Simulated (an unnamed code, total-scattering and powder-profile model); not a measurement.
# A powder scan of K2RbBrCl2

Simulated profile: kinematic lines, pseudo-Voigt shape with a Gaussian part from the instrument and a Lorentzian part 0.9λ/(D cos θ) + 4ε tan θ from the sample; no absorption or asymmetry.

Set-up: X-rays of λ = 0.4592 Å; 2° to 14° in steps of 0.003°; instrument width H² = U tan²θ + V tan θ + W with U = 0.00246, V = -1.94e-05, W = 0.000164 deg²; strongest peak 10000 counts, Poisson noise, background 1 % of it at low angle. The phase is pure K2RbBrCl2. The structure is made up (other elements in a known structure type) and was relaxed with DFT (PBE) in that symmetry; it need not be stable. Peaks picked from the smoothed scan:

```
2θ (°)  height  FWHM (°)
 3.764    22.9     0.018
 5.978    20.8     0.021
 7.532     7.6     0.023
 7.885    53.8     0.023
 8.008   100.0     0.024
 8.738     4.5     0.026
 9.899     8.8     0.028
10.910     4.5     0.029
10.997     1.8     0.025
11.247    61.3     0.030
11.306    18.1     0.018
11.360    16.0     0.021
11.972     1.8     0.031
13.548     1.7     0.028
13.648     2.3     0.028
13.799    14.5     0.019
13.844    15.0     0.077
```

Picked widths are read at half the prominence, so those of peaks with close neighbours or at the end of the range are artefacts.

**Task.** Index the well-separated peaks and refine the cell.

On orthorhombic axes (1/d² = h²/a² + k²/b² + l²/c²) the peaks free of neighbours at other d are 3.764° = 002, 5.978° = 101, 7.532° = 004, 7.885° = 020, 8.008° = 103, 8.738° = 022, 9.899° = 121, 10.910° = 024, 11.972° = 202, 13.548° = 125, 13.648° = 204. Least squares on the picked positions gives a = 4.6388 Å, b = 6.6800 Å, c = 13.9841 Å, r.m.s. 0.0011° in 2θ. The other picked peaks are weak, overlap or lie at the end of the range, and are left out of the fit.

The simulation used a = 4.6395 Å, b = 6.6791 Å, c = 13.9836 Å in Immm, with microstrain 0.001; 19 lines above 0.2 % of the strongest lie in the range and 17 maxima were picked. The fitted edges miss the true ones by up to 0.0009 Å.

All indices obey h+k+l=2n, so the lattice is body-centred (I). The space group sets no further condition on zones or rows. Absences alone leave I222, I2_12_12_1, I2mm, Im2m, Imm2 and Immm; intensities must choose among them. The listed lines don't settle it: they also obey conditions that the true group lacks (for one, hkl: h+l=2n; 0kl: k=2n; hk0: k=2n), since the lines that break them are weak, overlapped or out of range. Groups such as Bb2b, Bbmb, Ic2a, Icma, Bb2_1m, Bbm2, Bbmm and Bm2_1b, each with conditions of its own, can't be excluded from this list.

The run (unnamed code, cell relaxation, PBE, K2RbBrCl2, 6 atoms, k-mesh 7×7×7, cutoff 420 eV) took 34 s on 4 threads of Intel Xeon Platinum 8223CL at 3.00GHz (Skylake/Cascade Lake), shared host.

[Logs are printed without paths, hosts, clocks, repeated set-up lines and the standing remarks that a program may print on its own settings, such as how far it seeks lower states.]

[A formula made up here can match a known compound.]
